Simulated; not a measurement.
# Al_Si (−1) in a 54-atom cell of SiC (F-43m)

Aim: the structure, spin and electronic states of Al_Si in SiC (F-43m) with charge −1. The model is a cell of 54 host atoms with 1 Si taken out and 1 Al put in.

Method: plane-wave PAW DFT, r2SCAN, HSE06 and PBE0; relaxation and single points of a defect supercell at fixed charge in a uniform background.

### 1. Set-up

The cell holds 54 atoms: 26 Si, 27 C and 1 Al. Cell: a = 9.242 Å, b = 9.242 Å, c = 9.242 Å, α = 60.0°, β = 60.0°, γ = 60.0°. It derives from SiC (space group F-43m). Nearest the centre at fractional (0.333, 0.667, 0.667): Al35 at 0.00 Å, C30 at 1.89 Å, C34 at 1.89 Å, C36 at 1.89 Å, C18 at 1.89 Å, Si25 at 3.08 Å, Si23 at 3.08 Å, Si13 at 3.08 Å. The cell carries charge −1.

As a file:

```xyz
54
Lattice="0.0000 6.5349 6.5349 6.5349 0.0000 6.5349 6.5349 6.5349 0.0000" Properties=species:S:1:pos:R:3 pbc="T T T"
Si    0.0000    0.0000    0.0000
C     1.0891    1.0891    1.0891
Si    2.1783    2.1783    0.0000
C     3.2674    3.2674    1.0891
Si    4.3566    4.3566    0.0000
C     5.4457    5.4457    1.0891
Si    2.1783    0.0000    2.1783
C     3.2674    1.0891    3.2674
Si    4.3566    2.1783    2.1783
C     5.4457    3.2674    3.2674
Si    6.5349    4.3566    2.1783
C     7.6240    5.4457    3.2674
Si    4.3566    0.0000    4.3566
C     5.4457    1.0891    5.4457
Si    6.5349    2.1783    4.3566
C     7.6240    3.2674    5.4457
Si    8.7132    4.3566    4.3566
C     9.8023    5.4457    5.4457
Si    0.0000    2.1783    2.1783
C     1.0891    3.2674    3.2674
Si    2.1783    4.3566    2.1783
C     3.2674    5.4457    3.2674
Si    4.3566    6.5349    2.1783
C     5.4457    7.6240    3.2674
Si    2.1783    2.1783    4.3566
C     3.2674    3.2674    5.4457
Si    4.3566    4.3566    4.3566
C     5.4457    5.4457    5.4457
Si    6.5349    6.5349    4.3566
C     7.6240    7.6240    5.4457
Si    4.3566    2.1783    6.5349
C     5.4457    3.2674    7.6240
Si    6.5349    4.3566    6.5349
C     7.6240    5.4457    7.6240
Al    8.7132    6.5349    6.5349
C     9.8023    7.6240    7.6240
Si    0.0000    4.3566    4.3566
C     1.0891    5.4457    5.4457
Si    2.1783    6.5349    4.3566
C     3.2674    7.6240    5.4457
Si    4.3566    8.7132    4.3566
C     5.4457    9.8023    5.4457
Si    2.1783    4.3566    6.5349
C     3.2674    5.4457    7.6240
Si    4.3566    6.5349    6.5349
C     5.4457    7.6240    7.6240
Si    6.5349    8.7132    6.5349
C     7.6240    9.8023    7.6240
Si    4.3566    4.3566    8.7132
C     5.4457    5.4457    9.8023
Si    6.5349    6.5349    8.7132
C     7.6240    7.6240    9.8023
Si    8.7132    8.7132    8.7132
C     9.8023    9.8023    9.8023
```

Screening for the image-charge correction: ε∞ = 7.06, ε0 = 10.43, computed on the host (DFPT, PBEsol, on the r2SCAN cell), and a cell off the functional's own equilibrium shifts the ionic part.

The cell's shortest repeat is 9.2 Å.

### 2. Geometry, r2SCAN

Each atom starts 0.05 Å or so off its site in a random direction: a symmetric start keeps its symmetry, and would miss off-centre moves and Jahn–Teller distortions. Forces are taken on a 2×2×2 shifted mesh. The cell holds 1 electron more than the neutral one, with a uniform background that keeps it neutral on the whole.

The input, qm1.relax/input.yaml:

```yaml
crystal:
  lattice:
    - [0.0, 2.17829624, 2.17829624]
    - [2.17829624, 0.0, 2.17829624]
    - [2.17829624, 2.17829624, 0.0]
  atoms:
    - { symbol: Si, position: [0.0, 0.0, 0.0] }
    - { symbol: C, position: [0.25, 0.25, 0.25] }
  supercell: [3, 3, 3]
  defects: [{ substitution: { at: 34, symbol: Al } }]
total_charge: -1
basis:
  ecutwfc: 500
  xc_grid: 2
hamiltonian:
  xc: r2scan
  pseudopotentials: { kind: paw, paw: { folder: soft_1 } }
kpoints:
  mp_grid: { grid: [2, 2, 2], shift: [0.5, 0.5, 0.5] }
scf:
  occupations: { method: fixed }
  max_iter: 60
output:
  forces: true
  charged_corrections:
    epsilon: 7.06
    static_epsilon: 10.43
    defect_position: [0.333333, 0.666667, 0.666667]
relax:
  f_tol: 0.02
  max_steps: 60
  random_displacement: { amplitude: 0.05, seed: 8507 }
checkpoint:
  write: "../qm1.relax.run"
  compress: false
  write_wavefunctions: true
  write_every: 100000
```

Started as:

```bash
$ dft run input.yaml --threads 8 --pin off --max-ram 18841MiB --backend cpu --events-out ev --progress --plain --runs-dir out
```

Numbers of over 12 decimals in the logs are rounded to 6 here.

Output:

```text
[... repeated set-up lines and file paths are left out, and long positions are rounded to six places ...]
Engine: dft, aarch64-unknown-linux-gnu
Pseudopotentials: kind: paw
Pseudopotential: Si, paw, valence charge 4, recommended cutoff 500 eV (meta_gga), soft_1/Si.paw
Pseudopotential: C, paw, valence charge 4, recommended cutoff 500 eV (meta_gga), soft_1/C.paw
Pseudopotential: Al, paw, valence charge 3, recommended cutoff 500 eV (meta_gga), soft_1/Al.paw
Functional definition: r2SCAN
  parameter k0 = 0.174
  parameter k1 = 0.065
  parameter a1 = 4.9479
  exchange = r2scan_x(k0 = k0, k1 = k1, a1 = a1)
  correlation = r2scan_c
Crystal: 54 atoms, lattice volume = 558.142 Å³
Basis set: ecut = 500 eV, 14163 PW (Γ), exchange–correlation on 144×144×144 points (8 copies of the dense FFT grid, shifted against one another)
Bands: 162, of which v1, the nominal top of the filled ones, is band 108 counted from 1 (107 counted from 0)
Symmetry: 1 space group operations
k-points: 4 of 8 (time reversal used)
Non-local potential: Si, projectors of the file, l = 0: 2, l = 1: 2, l = 2: 1
Non-local potential: C, projectors of the file, l = 0: 2, l = 1: 2, l = 2: 1
Non-local potential: Al, projectors of the file, l = 0: 2, l = 1: 2, l = 2: 1
PAW form: soft (Blöchl's): semilocal exchange-correlation on the pseudo side does not see the compensation charge
PAW frozen core: Si, regenerated for the run's functional (the file was generated under x = pbe(κ = 0.804, μ = 0.219515), c = pbe(β = 0.066725))
PAW frozen core: C, regenerated for the run's functional (the file was generated under x = pbe(κ = 0.804, μ = 0.219515), c = pbe(β = 0.066725))
PAW frozen core: Al, regenerated for the run's functional (the file was generated under x = pbe(κ = 0.804, μ = 0.219515), c = pbe(β = 0.066725))
PAW one-centre angular grid: Si, 302 points (default); XC on 160 Gauss nodes
PAW one-centre angular grid: C, 302 points (default); XC on 219 of its mesh's 2255 points in the sphere
PAW one-centre angular grid: Al, 302 points (default); XC on 160 Gauss nodes
Initial density: superposition of atomic densities (chi_scale 0.1, normalization cell, long waves kept (reshape's long-wave potential 0.03 eV rms))
Initial wavefunctions: pseudopotential atomic-orbital guess
Functional: x = r2scan, c = r2scan; τ floored in thin density (d = 2e-4 eV/Å³)
SCF iter   1: F=—  HF=-23983.937219 eV  |F-HF|=—  |Δ(HF+E_count)|=         —  Δρ=1.33e-1  dr2=1.23e2  dr2_τ=1.42e1  ethr=3.10e-3  ⟨swp⟩=5.0  Hψ=2269  notcnv=0  defer=204
preconditioner: auto → Resta (q_TF=auto, 2.329 Å⁻¹)  ε∞=3.9  [insulator: Δε(μ)=3.623 eV  Ē_g=13.608 eV  n_scr=112 (ndim 8)  ℏωp=23.1 eV  f_vac=0.000  ε∞_Penn≈3.9]
SCF iter   2: F=—  HF=-23953.414065 eV  |F-HF|=—  |Δ(HF+E_count)|=    3.05e1  Δρ=4.93e-2  dr2=1.30e1  dr2_τ=1.38e0  ethr=3.10e-3  ⟨swp⟩=3.2  Hψ=1418  notcnv=0  defer=195
SCF iter   3: F=—  HF=-23954.095037 eV  |F-HF|=—  |Δ(HF+E_count)|=   6.81e-1  Δρ=1.88e-2  dr2=1.29e0  dr2_τ=4.37e-2  ethr=3.10e-3  ⟨swp⟩=2.2  Hψ=877  notcnv=0  defer=204
SCF iter   4: F=—  HF=-23954.343256 eV  |F-HF|=—  |Δ(HF+E_count)|=   2.48e-1  Δρ=1.66e-3  dr2=1.04e-2  dr2_τ=1.25e-3  ethr=5.98e-4  ⟨swp⟩=3.0  Hψ=1124  notcnv=0  defer=204
SCF iter   5: F=—  HF=-23954.345150 eV  |F-HF|=—  |Δ(HF+E_count)|=   1.89e-3  Δρ=3.84e-4  dr2=7.80e-4  dr2_τ=5.98e-5  ethr=4.81e-6  ⟨swp⟩=2.2  Hψ=900  notcnv=0  defer=208
SCF iter   6: F=—  HF=-23954.345200 eV  |F-HF|=—  |Δ(HF+E_count)|=   5.06e-5  Δρ=1.13e-4  dr2=7.85e-5  dr2_τ=1.06e-5  ethr=3.61e-7  ⟨swp⟩=2.0  Hψ=823  notcnv=0  defer=208
SCF iter   7: F=-23954.345197 eV  HF=-23954.345198 eV  |F-HF|=4.48e-7  |Δ(HF+E_count)|=   2.69e-6  Δρ=2.94e-5  dr2=4.50e-6  dr2_τ=3.77e-7  ethr=4.63e-9  ⟨swp⟩=5.0  Hψ=2217  notcnv=0
SCF 1 converged in 7 iterations: F = -23954.345197 eV  dr2 = 4.50e-6
  greatest PAW one-centre occupation: 0.666 electrons in one spin orbital (limit 2), on the C atom at site 33 (counted from 0), in its partial waves of l = 0
relax step   1: F+E_penalty+E_count = -23954.34519723 eV  Δ(F+E_penalty+E_count) = +0.000e0 eV  max|allowed force component| = 2.582e0 eV/Å  Δτ_max = 0.0000 Å  (7 SCF iters, dr2 threshold 1.00e-5 eV, accepted)
[... the SCF cycles and remarks between the steps are left out from here to the last step ...]
relax step   2: F+E_penalty+E_count = -23955.72651519 eV  Δ(F+E_penalty+E_count) = -1.381e0 eV  max|allowed force component| = 1.307e0 eV/Å  Δτ_max = 0.0684 Å  (5 SCF iters, dr2 threshold 1.00e-4 eV, accepted)
relax step   3: F+E_penalty+E_count = -23956.12151243 eV  Δ(F+E_penalty+E_count) = -3.950e-1 eV  max|allowed force component| = 5.420e-2 eV/Å  Δτ_max = 0.0475 Å  (5 SCF iters, dr2 threshold 1.00e-4 eV, accepted)
relax step   4: F+E_penalty+E_count = -23956.12151325 eV  Δ(F+E_penalty+E_count) = -8.196e-7 eV  max|allowed force component| = 5.418e-2 eV/Å  Δτ_max = 0.0000 Å  (3 SCF iters, accepted)
SCF iter   1: F=—  HF=-23956.122375 eV  |F-HF|=—  |Δ(HF+E_count)|=         —  Δρ=2.15e-4  dr2=4.91e-4  dr2_τ=3.65e-4  ethr=2.09e-6  ⟨swp⟩=4.0  Hψ=1108  notcnv=0  defer=208
SCF iter   2: F=—  HF=-23956.122276 eV  |F-HF|=—  |Δ(HF+E_count)|=   9.92e-5  Δρ=1.09e-4  dr2=1.06e-4  dr2_τ=3.75e-7  ethr=2.28e-7  ⟨swp⟩=2.0  Hψ=883  notcnv=0  defer=208
SCF iter   3: F=—  HF=-23956.122246 eV  |F-HF|=—  |Δ(HF+E_count)|=   2.99e-5  Δρ=1.38e-5  dr2=9.40e-7  dr2_τ=1.38e-7  ethr=4.89e-8  ⟨swp⟩=2.0  Hψ=813  notcnv=0  defer=189
SCF iter   4: F=—  HF=-23956.122018 eV  |F-HF|=—  |Δ(HF+E_count)|=   2.28e-4  Δρ=5.36e-6  dr2=1.47e-7  dr2_τ=1.07e-8  ethr=4.63e-11  ⟨swp⟩=5.5  Hψ=2344  notcnv=0
SCF iter   5: F=-23956.122018 eV  HF=-23956.122018 eV  |F-HF|=2.41e-9  |Δ(HF+E_count)|=   3.56e-8  Δρ=1.08e-6  dr2=8.54e-9  dr2_τ=7.31e-10  ethr=4.63e-11  ⟨swp⟩=4.0  Hψ=1852  notcnv=0
SCF 5 converged in 5 iterations: F = -23956.122018 eV  dr2 = 8.54e-9
relax step   5: F+E_penalty+E_count = -23956.12201822 eV  Δ(F+E_penalty+E_count) = -5.050e-4 eV  max|allowed force component| = 5.005e-3 eV/Å  Δτ_max = 0.0034 Å  (5 SCF iters, accepted)
NSCF: frozen V_eff on 4 k-points
the band table was solved once a step of the walk had ended and its energy, with any forces and stress, was formed, with the checks that follow a solve (3783 applications of the Hamiltonian). They found nothing against the state; [...]
iter 1 solved again at ethr=3.98e-12 eV; its pass at ethr=3.10e-3 eV (dr2=8.60e-9 eV) is discarded
SCF iter   1: F=—  HF=-23956.122018 eV  |F-HF|=—  |Δ(HF+E_count)|=         —  Δρ=1.08e-6  dr2=8.56e-9  dr2_τ=7.31e-10  ethr=3.98e-12  ⟨swp⟩=1.0  Hψ=1812  notcnv=0
SCF iter   2: F=-23956.122018 eV  HF=-23956.122018 eV  |F-HF|=3.27e-10  |Δ(HF+E_count)|=  2.00e-10  Δρ=5.65e-7  dr2=2.02e-9  dr2_τ=6.32e-11  ethr=3.96e-12  ⟨swp⟩=3.0  Hψ=1425  notcnv=0
SCF 6 converged in 2 iterations: F = -23956.122018 eV  dr2 = 2.02e-9
NSCF: frozen V_eff on 4 k-points
the band table was solved once a step of the walk had ended and its energy, with any forces and stress, was formed, with the checks that follow a solve (2435 applications of the Hamiltonian). They found nothing against the state; [...]
SCF converged after 2 iterations
Free energy (F): -23956.122018 eV
Harris-Foulkes:  -23956.122018 eV  (|F-HF|=3.27e-10)
Internal energy: -23956.122018 eV  (E = F + TS)
E sigma→0 (E₀):  -23956.122018 eV
Fermi energy:    9.367439 eV
--- Per-component energies (eV) ---
  E_band       = 689.291990
  E_kinetic    = 3616.906723
  E_local      = -2587.686621  (includes V_loc(G=0)·N_el)
  E_nonlocal   = 1180.719834
  E_hartree    = 883.709304
  E_xc         = -2734.148086
  E_vxc        = -3179.074948  (∫ρ·V_xc dr)
  E_paw        = -16696.372149  (= ΣΔE_a)
  E_vpaw       = -256.880613  (= ΣTr[D̂ρ^β])
  E_aug_tail   = 0.000380  (compensation charges beyond the density's cutoff)
  E_vtau       = 147.888695  (kinetic-family band-sum trace: ∫τ·v_τ [+ j·A + Jᵃ·Aᵃ] dr)
  E_ewald      = -7616.535139
  E_core_change = -2.716264  (= ΣΔE_core)
  E_smearing   = -0.000000  (= −TS)
  E_closure    = -0.000000  (closes the sum)
  E_deformation_potential = -18.074162  (in the stress; not in F)
  Σ components = -23956.122018   (vs F -23956.122018, Δ=0.00e0)
--- Forces (eV/Å), atoms counted from 1 ---
  atom   1  Si     0.00059976    -0.00007783    -0.00002614
  atom   2  C     -0.00030208    -0.00003186     0.00024487
  [... 2 atoms left out ...]
  atom   5  Si     0.00016302    -0.00019575     0.00457965
  [... 7 atoms left out ...]
  atom  13  Si     0.00007839     0.00439828    -0.00019663
  [... 4 atoms left out ...]
  atom  18  C      0.00218629    -0.00267968    -0.00242748
  [... 4 atoms left out ...]
  atom  23  Si     0.00017044    -0.00428277     0.00001200
  [... 6 atoms left out ...]
  atom  30  C     -0.00237133     0.00178467    -0.00233448
  atom  31  Si     0.00038132     0.00016822    -0.00429720
  [... 2 atoms left out ...]
  atom  34  C     -0.00242110    -0.00261581     0.00208817
  atom  35  Al     0.00000846     0.00025852    -0.00019205
  atom  36  C      0.00209759     0.00193119     0.00236317
  [... 16 atoms left out ...]
  atom  53  Si    -0.00427872     0.00034056     0.00023797
  [... 1 atom left out ...]
  max |Σ_I F_I| component: 5.86e-3 eV/Å
--- Charged-cell corrections in eV (Makov–Payne, q = -1.000 e, ε = 10.430) ---
  F (periodic)     = -23956.122018  (uncorrected; the corrections below are reported, never added to it)
  E_corr1          = +0.242156  (monopole, q²α_M/2εL)
  F Makov-Payne    = -23955.879862  (F + E_corr1; no measured alignment; for a localised charge, not one spread in a band: unchecked)
  no potential alignment in this run, which stands beside a crystal: run the host's input off dft write-host-input, and read the two finished runs by dft place-levels (neither reads a slab, a wire or a sheet, whose cell leaves a vacuum)
--- Band table (eV) ---
  k-point 0: bands = ["-6.7191", "-5.6276", "-4.9597", "-4.9597", [... 154 left out ...] "17.9858", "17.9858", "18.2798", "18.4724"]
  k-point 1: bands = ["-6.3570", "-5.9817", "-5.6203", "-5.2936", [... 154 left out ...] "17.9455", "17.9653", "18.1040", "18.1858"]
  [... further k-points left out ...]
--- Relaxed structure (5 steps of the walk, 5 accepted, 0 SCFs on fresh bases) ---
  F+E_penalty+E_count = -23956.12201822 eV   max|allowed force component| = 5.005e-3 eV/Å
  atoms:
    - { symbol: Si, position: [0.000801, -0.001112, 0.000280] }
    - { symbol: C, position: [0.083820, 0.082586, 0.083983] }
    [... 2 atoms left out ...]
    - { symbol: Si, position: [-0.000198, -0.002727, 0.668618] }
    [... 7 atoms left out ...]
    - { symbol: Si, position: [-0.000194, 0.667227, -0.001341] }
    [... 4 atoms left out ...]
    - { symbol: C, position: [0.073548, 0.752683, 0.754070] }
    [... 4 atoms left out ...]
    - { symbol: Si, position: [0.335081, -0.002743, 0.668612] }
    [... 6 atoms left out ...]
    - { symbol: C, position: [0.420539, 0.405700, 0.754067] }
    - { symbol: Si, position: [0.335084, 0.667219, -0.001358] }
    [... 2 atoms left out ...]
    - { symbol: C, position: [0.420544, 0.752683, 0.407073] }
    - { symbol: Al, position: [0.333756, 0.665917, 0.667280] }
    - { symbol: C, position: [0.420532, 0.752675, 0.754063] }
    [... 16 atoms left out ...]
    - { symbol: Si, position: [0.665113, 0.667219, 0.668613] }
    [... 1 atom left out ...]
```

Run time: 64 s. Hardware: 8 threads of Arm Neoverse V2, shared host; peak memory 2.8 GiB.

The steps of the relaxation:

| step | energy less that of the first step (eV) | largest force component (eV/Å) |
| --- | --- | --- |
| 1 | 0.0000 | 2.5824 |
| 2 | -1.3813 | 1.3067 |
| 3 | -1.7763 | 0.0542 |
| 4 | -1.7763 | 0.0542 |
| 5 | -1.7768 | 0.0050 |

The atoms that moved most (Å, from the sites as typed, ahead of the random displacement, the mean shift of all atoms taken out):

| atom | dx | dy | dz | length |
| --- | --- | --- | --- | --- |
| C36 | 0.045 | 0.045 | 0.045 | 0.077 |
| C34 | -0.045 | -0.045 | 0.045 | 0.077 |
| C18 | 0.045 | -0.045 | -0.044 | 0.077 |
| C30 | -0.044 | 0.045 | -0.044 | 0.077 |
| Si47 | 0.004 | -0.004 | -0.017 | 0.018 |
| Si25 | -0.017 | -0.004 | 0.004 | 0.018 |
| Si13 | -0.004 | -0.017 | 0.004 | 0.018 |
| Si51 | 0.004 | -0.017 | -0.004 | 0.018 |

The largest force component ends at 0.0050 eV/Å, within the tolerance of 0.02 eV/Å. The energy fell by 1.78 eV, counted from the randomly displaced start.

Neighbours of Al35 at the end:

| atom | distance (Å) |
| --- | --- |
| C34 | 1.963 |
| C18 | 1.963 |
| C30 | 1.964 |
| C36 | 1.964 |
| Si33 | 3.074 |
| Si17 | 3.074 |
| Si29 | 3.074 |
| Si21 | 3.074 |
| Si5 | 3.074 |
| Si51 | 3.074 |
| Si13 | 3.074 |
| Si23 | 3.074 |
| Si47 | 3.075 |
| Si25 | 3.075 |
| Si53 | 3.075 |
| Si31 | 3.075 |

(Part 1 of 2 ends here.)

[Logs are printed without paths, hosts, clocks, repeated set-up lines and the standing remarks that a program may print on its own settings, such as how far it seeks lower states.]

[Hosts, paths, dates, database ids (printed as entryN), source tags and the programs' standing remarks are cut or masked in the printed files.]

[A defect's name tells the site on which it was built; relaxed atoms can leave that site.]

[For some hosts the program warned that the k-mesh of the response run may be too coarse for force constants and the static dielectric constant; such warnings are not shown here.]
